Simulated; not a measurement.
# Be2ZnSe3 (Be on 67 % of the Zn sites, one arrangement): spectral function in the small cell's zone, part 2 of 3

How much of the parent's band structure survives the second element in Be2ZnSe3 (Be on 67 % of the Zn sites, one arrangement)?

DFT, PBE, plane-wave PAW, default files, scalar-relativistic.

So far: Set-up; Relaxing the atoms.

The structure was built from a prototype and need not be the compound's stable phase.

### Step 3. Effective bands

The supercell folds the bands of 6 small cells together. Projecting each state on the small cell's wave vectors undoes that and gives the initial-state part of what angle-resolved photoemission maps, without matrix elements.

input.yaml

```yaml
crystal:
  lattice:
    - [2.6097, -2.6097, -5.2194]
    - [2.6097, 5.2194, 2.6097]
    - [2.6097, -2.6097, 5.2194]
  atoms:
    - { symbol: Se, position: [0.770007916, 0.3367599808, 0.3650997571] }
    - { symbol: Se, position: [0.6485055369, 0.027974989, 0.8671652356] }
    - { symbol: Se, position: [0.9332479351, 0.6632400192, 0.8650997571] }
    - { symbol: Se, position: [0.1205305478, -0.027974989, 0.3671652356] }
    - { symbol: Se, position: [0.4857243832, 0.6924224818, 0.3937944468] }
    - { symbol: Se, position: [0.2933019015, 0.3075775182, 0.8937944468] }
    - { symbol: Be, position: [0.6669471706, 0.334666554, 4.40791e-05] }
    - { symbol: Be, position: [0.5052281848, 0.0099842663, 0.5006795581] }
    - { symbol: Be, position: [0.8322806166, 0.665333446, 0.5000440791] }
    - { symbol: Be, position: [-0.0047560814, -0.0099842663, 0.0006795581] }
    - { symbol: Zn, position: [0.3368160937, 0.6746502984, -0.0017830766] }
    - { symbol: Zn, position: [0.1621657953, 0.3253497016, 0.4982169234] }
kpoints:
  mp_grid: { grid: [4, 4, 4] }
scf:
  occupations: { method: fermi_dirac, width: 0.02 }
  n_extra_bands: 12
hamiltonian:
  xc: pbe
  pseudopotentials: { kind: paw }
output:
  forces: true
  stress: true
  efg: { contact_densities: true }
  dos:
    projected: true
    de: 0.05
    e_range: [-30, 12]
    method: { smearing: { sigma: 0.1, scheme: gaussian } }
  eigenstates:
    kpoints:
      - [0.0, 0.0, 0.0]
      - [0.1, -0.05, -0.1]
      - [0.2, -0.1, -0.2]
      - [0.3, -0.15, -0.3]
      - [0.4, -0.2, -0.4]
      - [0.5, -0.25, -0.5]
      # [... 34 more points ...]
      - [0.125, -0.375, 0.125]
      - [0.0625, -0.4375, 0.0625]
    e_range: [-12.0, 8.0]
    unfold: { supercell_matrix: [[-2, 0, 1], [1, 0, 1], [0, 2, -1]] }
```

On the command line:

```sh
$ dft run input.yaml --threads 4 --pin off --max-ram 12288MiB --backend cpu --events-out ev --progress --plain --runs-dir out
```

Numbers of over 12 decimals in the logs are rounded to 6 here.

The log of the run:

```text
[...]
Crystal: 12 atoms, lattice volume = 213.281 Å³
Basis set: ecut = 420 eV, 4217 PW (Γ), exchange–correlation on 90×90×90 points (8 copies of the dense FFT grid, shifted against one another)
Bands: 76, of which v1, the nominal top of the filled ones, is band 64 counted from 1 (63 counted from 0)
Symmetry: 2 space group operations
[...]
k-points: 24 of 64 (time reversal used)
[...]
SCF iter   1: F=—  HF=-39832.303128 eV  |F-HF|=—  |Δ(HF+E_count)|=         —  Δρ=7.43e-4  dr2=1.14e-3  ethr=1.77e-3  ⟨swp⟩=8.4  Hψ=7933  notcnv=0  defer=8
[...]
SCF iter   8: F=-39832.302663 eV  HF=-39832.302663 eV  |F-HF|=1.58e-8  |Δ(HF+E_count)|=   8.19e-8  Δρ=2.83e-6  dr2=2.75e-8  ethr=7.81e-11  ⟨swp⟩=8.9  Hψ=8206  notcnv=0
SCF 1 converged in 8 iterations: F = -39832.302663 eV  dr2 = 2.75e-8
[...]
NSCF: frozen V_eff on 42 k-points
SCF converged after 8 iterations
Free energy (F): -39832.302663 eV
[...]
Internal energy: -39832.302663 eV  (E = F + TS)
E sigma→0 (E₀):  -39832.302663 eV
Fermi energy:    9.065429 eV
[...]
--- Forces (eV/Å), atoms counted from 1 ---
  atom   1  Se    -0.00822320     0.01030221     0.03350014
  atom   2  Se     0.02947841     0.00276121    -0.01694122
  atom   3  Se    -0.01030221     0.00822320     0.03350014
  atom   4  Se    -0.00276121    -0.02947841    -0.01694122
  atom   5  Se     0.03638927    -0.00353220    -0.00270474
  atom   6  Se     0.00353220    -0.03638927    -0.00270474
  atom   7  Be    -0.01049263    -0.00352529    -0.00239739
  atom   8  Be    -0.01068300    -0.00245296    -0.00936349
  atom   9  Be     0.00352529     0.01049263    -0.00239739
  atom  10  Be     0.00245296     0.01068300    -0.00936349
  atom  11  Zn    -0.03738689    -0.00447343    -0.00208624
  atom  12  Zn     0.00447343     0.03738689    -0.00208624
  max |Σ_I F_I| component: 1.41e-5 eV/Å
--- Stress (GPa, compression-positive) ---
        6.477381      -0.020723      -0.089467
       -0.020723       6.477381       0.089467
       -0.089467       0.089467       5.945996
  P = ⅓ Tr σ = 6.3003 GPa (63.003 kbar)
--- PAW observables at the nuclei: V_zz in 10²¹ V/m², potentials from the cell's mean, atoms counted from 1 ---
  atom   1  Se V_zz =    +2.074803   η = 0.6541   by run symmetry: allowed
            electrostatic potential = -4710.218253 V   contact ρ = 262867.007478 e/Å³
  atom   2  Se V_zz =    -1.315621   η = 0.1408   by run symmetry: allowed
            electrostatic potential = -4710.203568 V   contact ρ = 262867.127530 e/Å³
  atom   3  Se V_zz =    +2.074803   η = 0.6541   by run symmetry: allowed
            electrostatic potential = -4710.218253 V   contact ρ = 262867.007478 e/Å³
  atom   4  Se V_zz =    -1.315621   η = 0.1408   by run symmetry: allowed
            electrostatic potential = -4710.203568 V   contact ρ = 262867.127530 e/Å³
  atom   5  Se V_zz =    +2.010867   η = 0.7789   by run symmetry: allowed
            electrostatic potential = -4710.274308 V   contact ρ = 262868.034766 e/Å³
  atom   6  Se V_zz =    +2.010867   η = 0.7789   by run symmetry: allowed
            electrostatic potential = -4710.274308 V   contact ρ = 262868.034766 e/Å³
  atom   7  Be V_zz =    -0.057183   η = 0.4011   by run symmetry: allowed
            electrostatic potential = -242.783508 V   contact ρ = 238.576382 e/Å³
  atom   8  Be V_zz =    -0.038895   η = 0.9274   by run symmetry: allowed
            electrostatic potential = -242.718240 V   contact ρ = 238.568530 e/Å³
  atom   9  Be V_zz =    -0.057183   η = 0.4011   by run symmetry: allowed
            electrostatic potential = -242.783508 V   contact ρ = 238.576382 e/Å³
  atom  10  Be V_zz =    -0.038895   η = 0.9274   by run symmetry: allowed
            electrostatic potential = -242.718240 V   contact ρ = 238.568530 e/Å³
  atom  11  Zn V_zz =    +0.637017   η = 0.4290   by run symmetry: allowed
            electrostatic potential = -3942.506597 V   contact ρ = 166608.816818 e/Å³
  atom  12  Zn V_zz =    +0.637017   η = 0.4290   by run symmetry: allowed
            electrostatic potential = -3942.506597 V   contact ρ = 166608.816818 e/Å³
--- Band table (eV; the first three rows and the last of 24) ---
  k-point 0: bands = [... 60 lower, 6.7349, 7.7127, 7.7297, 7.7786, 11.0590, 11.2630, 11.6148, 12.0639, ... 8 higher]
  k-point 1: bands = [... 60 lower, 6.8570, 6.8589, 7.5376, 7.5581, 11.4101, 11.4557, 11.9567, 12.1361, ... 8 higher]
  k-point 2: bands = [... 60 lower, 7.1370, 7.1370, 7.2231, 7.2231, 11.5479, 11.5479, 12.1654, 12.1654, ... 8 higher]
  k-point 23: bands = [... 60 lower, 6.3054, 6.7610, 6.9623, 7.1372, 11.2714, 11.4749, 11.7093, 12.1968, ... 8 higher]
```

Elapsed: 33 s, on 4 threads of Arm Neoverse V2, shared host; peak memory 1.1 GiB.

This step gave:

| Property | Result |
| --- | --- |
| pressure | 6.300 GPa |
| gap on the k-mesh | 2.572 eV |
| zero of energy | valence-band maximum |
| share of occupied states in no projected shell | 0.0247 of the occupied states in the window |

A(k,E), total over k along the path and E. Zero: valence-band maximum.

Ten even steps from '0' (0.00 eV⁻¹) to '9' (3.05 eV⁻¹), each cell a mean:
```
052100000110014321254354132200
962220000000133588611111431210
112111000001201211111000100110
231221232232000132432223000042
200013232100000002000000000013
000000110000000000000000000001
000000000000000000000000000000
000000000000000000000000000000
970000000000001489851000000000
036300000000122320125564100000
002441000012212200100112310001
001235423331022200020001220012
000110133100222000000000233453
000021001333121000001000023100
000003213233310000001100013321
000000111000000000000212320011
655555666666655666666677666566
000000000000000000000000000000
000000000000000000000000000000
000000000000000000000000000000
000000000000000000000000000000
000000000000000000000000000000
```
Columns: k along the path (Å⁻¹) from 0 to 5.40 (not evenly spaced); rows upwards: E (eV) from -10.4 to 6.32.

Peaks of A(k,E) at the labelled points: for each region the eleven nearest the zero at most, each over 6 % of that point's highest, and the highest may be left out; weight and spread sum the levels within three half widths or 0.3 eV, so near peaks share levels. Peaks of the spectral function, the first 40 of 63 rows:

```
point  weight on  E (eV)  A (1/eV)  weight near the peak  rms spread of levels (eV)
    Γ      total   -6.51     3.551                 1.687                      0.098
    Γ      total   -6.39       4.9                 1.687                      0.098
    Γ      total   -0.05     13.07                 2.563                      0.028
    Γ      total    3.29     5.323                 0.848                      0.011
    Γ      total    3.83     0.805                 0.119                          0
    Γ      total    4.99     7.895                 2.299                      0.121
    Γ      total    5.25     5.853                 2.334                      0.129
    Γ      total    6.07     0.845                   0.2                      0.053
    X      total   -6.55     4.178                 1.739                      0.104
    X      total   -6.43     4.006                 1.739                      0.104
    X      total   -6.33     3.921                 1.739                      0.104
    X      total   -5.13     5.047                  0.88                      0.027
    X      total   -3.63      0.56                 0.184                      0.073
    X      total   -3.55     0.733                 0.184                      0.073
    X      total   -2.85     7.401                 1.184                      0.007
    X      total   -2.27     2.499                 0.396                      0.002
    X      total   -1.85     1.301                 0.202                      0.005
    X      total    2.57     5.751                 0.911                          0
    X      total    3.55     5.275                 0.835                      0.001
    U      total   -4.79     2.505                  0.97                      0.106
    U      total   -4.05     5.213                 0.857                      0.048
    U      total   -3.05     1.003                 0.162                      0.032
    U      total   -2.25     4.243                 0.724                      0.064
    U      total   -2.03     0.596                 0.724                      0.064
    U      total   -1.39     0.627                 0.188                      0.143
    U      total   -1.11     0.557                 0.188                      0.143
    U      total    3.45     4.049                 0.787                      0.077
    U      total    3.63     1.342                 0.931                      0.149
    U      total    3.85     1.036                 0.308                      0.105
    U      total    4.55     0.391                  0.06                          0
    K      total   -4.91     4.901                 0.948                      0.101
    K      total   -4.57     0.399                 0.036                          0
    K      total   -4.03     5.161                 0.875                      0.032
    K      total   -3.25     0.453                 0.062                          0
    K      total   -2.55     2.714                 0.716                      0.104
    K      total   -2.37     1.713                 0.716                      0.104
    K      total   -1.79     1.138                 0.244                      0.046
    K      total   -0.31     0.389                 0.059                          0
    K      total    3.53     4.404                 0.698                          0
    K      total    3.89     1.298                 0.223                      0.023
```

Edge weights, by row:

```
state (among the solved points)  E (eV)      k1      k2      k3  weight
                    valence top       0       0       0       0   0.853
                    valence top       0  0.3333  0.8333  0.6667   0.054
                    valence top       0  0.6667  0.1667  0.3333   0.054
                    valence top       0  0.3333  0.3333  0.6667   0.018
              conduction bottom   2.572     0.5     0.5       0   0.911
              conduction bottom   2.572  0.1667  0.6667  0.3333   0.023
              conduction bottom   2.572  0.8333  0.3333  0.6667   0.023
              conduction bottom   2.572  0.1667  0.1667  0.3333    0.02
```

The DOS has structure finer than the step of the table below, so its rows give means over 0.5 eV, whole bins alone (the curve runs from -15.7 to 5.66 eV). Peaks (eV: height): total -12.44: 15.0, -6.44: 50.0, -4.94: 12.1, -1.94: 9.84; Se 4p -4.94: 8.23, -3.54: 7.53, -2.84: 8.35, -1.94: 8.68; Zn 3d -6.34: 47.4; Se 4s -12.44: 13.9; Be 2s -12.94: 0.823, -4.94: 1.45, 4.96: 1.36, 5.46: 1.19.

* holds the states left over by the projection beside any projected weight of its own, shared among the starred shells. DOS against E, zero at the valence-band maximum; means over each step; 7 of 8 lines; values in states/eV/cell:

```
E (eV)   total    Se 4p    Zn 3d    Se 4s    Be 2s    Zn 4s   Be 2p*
 -14.5  1.5e-4        0        0   9.7e-5   4.1e-5   1.6e-5        0
 -14.0   0.700  0.00603   9.3e-4    0.458    0.169   0.0644        0
 -13.5    3.06   0.0572   0.0151     2.20    0.606    0.177        0
 -13.0    6.21    0.118   0.0624     5.08    0.699    0.223        0
 -12.5    12.8    0.121    0.180     11.7    0.399    0.301        0
 -12.0    1.26  0.00502   0.0225     1.20  0.00902  0.00845        0
 -11.5       0        0        0        0        0        0        0
 -11.0       0        0        0        0        0        0        0
 -10.5       0        0        0        0        0        0        0
 -10.0       0        0        0        0        0        0        0
  -9.5       0        0        0        0        0        0        0
  -9.0       0        0        0        0        0        0        0
  -8.5       0        0        0        0        0        0        0
  -8.0       0        0        0        0        0        0        0
  -7.5       0        0        0        0        0        0        0
  -7.0   0.314   0.0311    0.278   2.6e-4  0.00334   6.1e-4   3.1e-4
  -6.5    35.9     2.42     33.0    0.147    0.204   0.0831   0.0372
  -6.0    4.23    0.446     3.66   0.0251   0.0418   0.0484  0.00721
  -5.5    3.51     2.58    0.200   0.0698    0.273    0.331   0.0362
  -5.0    10.3     7.14    0.607    0.252     1.15     1.00   0.0925
  -4.5    3.76     2.59    0.253    0.230    0.383    0.224   0.0526
  -4.0    4.03     3.18    0.224    0.186    0.208   0.0906   0.0909
  -3.5    7.25     6.12    0.272    0.169    0.209    0.158    0.213
  -3.0    7.54     6.49    0.198    0.137    0.170    0.154    0.264
  -2.5    7.53     6.65    0.161   0.0753   0.0818   0.0812    0.314
  -2.0    8.84     7.79    0.220   0.0852    0.104   0.0739    0.378
  -1.5    7.84     6.92    0.229   0.0801   0.0683   0.0429    0.329
  -1.0    6.30     5.67    0.191   0.0225   0.0223   0.0154    0.252
  -0.5    4.05     3.67    0.124   0.0105  0.00980  0.00416    0.150
   0.0   0.618    0.572   0.0185   5.7e-4   2.8e-4   2.9e-4   0.0178
   0.5  3.5e-4   3.3e-4        0        0        0        0   8.8e-6
   1.0       0        0        0        0        0        0        0
   1.5       0        0        0        0        0        0        0
   2.0       0        0        0        0        0        0        0
   2.5   0.172  0.00118   4.4e-4  0.00148   7.4e-4  0.00152    0.111
   3.0    1.15   0.0479  0.00200   0.0179   0.0286   0.0583    0.661
   3.5    3.76    0.393  0.00442    0.131    0.177    0.714     1.56
   4.0    6.39    0.845  0.00569    0.278    0.399     1.43     2.29
   4.5    6.68    0.656  0.00607    0.226    0.728    0.742     2.88
   5.0    6.90    0.570  0.00677    0.218     1.06    0.235     3.21
```

This run's widths, added to any smearing of the DOS itself: Gaussian 0.35 eV, Lorentzian 0.05 eV plus 0.05 an eV of depth. Intensity against binding energy, zero at the valence-band maximum; values in % of the maximum within 13 eV:

```
binding energy (eV)  21.2 eV  100 eV  1486.7 eV  2150 eV  5414.7 eV
                 -1     1.08   0.131      0.374    0.523      0.556
                  0     10.7   0.409       2.67     3.98       4.28
                  1     75.8    2.15       18.1     27.3       29.6
                  2     99.6    2.73       24.0     36.3       39.9
                  3     82.7    2.66       20.6     31.1       34.6
                  4     48.7    2.90       13.7     20.2       22.5
                  5     76.2    6.38       22.9     33.0       36.1
                  6     35.2    37.7       39.6     40.7       20.4
                  7     18.0    22.4       22.8     23.2       10.9
                  8     2.45    2.38       2.76     3.05       2.20
                  9     1.08   0.904       1.36     1.74       1.97
                 10    0.631   0.527       1.28     1.93       2.99
                 11    0.422   0.490       2.35     4.01       7.31
                 12        -    1.65       14.0     25.0       48.2
                 13        -    2.42       21.3     38.2       73.8
                 14        -   0.666       5.23     9.34       17.9
                 15        -   0.210       1.30     2.27       4.26
```

Maxima picked by a test of local sharpness, so broad peaks and shoulders can be missing; peaks within 0.45 eV of a curve's cut are left out. Valence peaks, by row:

```
photon energy (eV)  binding energy (eV)  height (% of the maximum within 13 eV)  main shell  its share (%)
              21.2                6.463                                   72.68       Zn 3d          69.22
              21.2                4.963                                   76.87       Se 4p          91.56
              21.2                2.013                                     100       Se 4p          97.68
               100                6.413                                     100       Zn 3d           99.6
              1487                12.56                                   28.76       Se 4s          95.82
              1487                6.413                                     100       Zn 3d           94.4
              1487                5.013                                   23.07       Se 4p          68.87
              1487                2.013                                   24.06       Se 4p          91.84
              2150                12.56                                   51.68       Se 4s          96.94
              2150                6.413                                     100       Zn 3d          91.19
              2150                5.013                                   33.27       Se 4p          73.42
              2150                2.063                                   36.41       Se 4p          93.24
              5415                12.56                                     100       Se 4s          98.27
              5415                6.413                                   43.71       Zn 3d          75.25
              5415                4.963                                    36.5       Se 4p          73.83
              5415                2.063                                   40.06       Se 4p          93.27
```

(Continued in part 3 of 3.)

[Logs are printed without paths, hosts, clocks, repeated set-up lines and the standing remarks that a program may print on its own settings, such as how far it seeks lower states.]

[Hosts, paths, dates, database ids (printed as entryN), source tags and the programs' standing remarks are cut or masked in the printed files.]

[Maps of the electrostatic potential energy from the program leave out the sawtooth potential of an applied field or a dipole correction, so their vacuum need not be flat; work functions include it.]
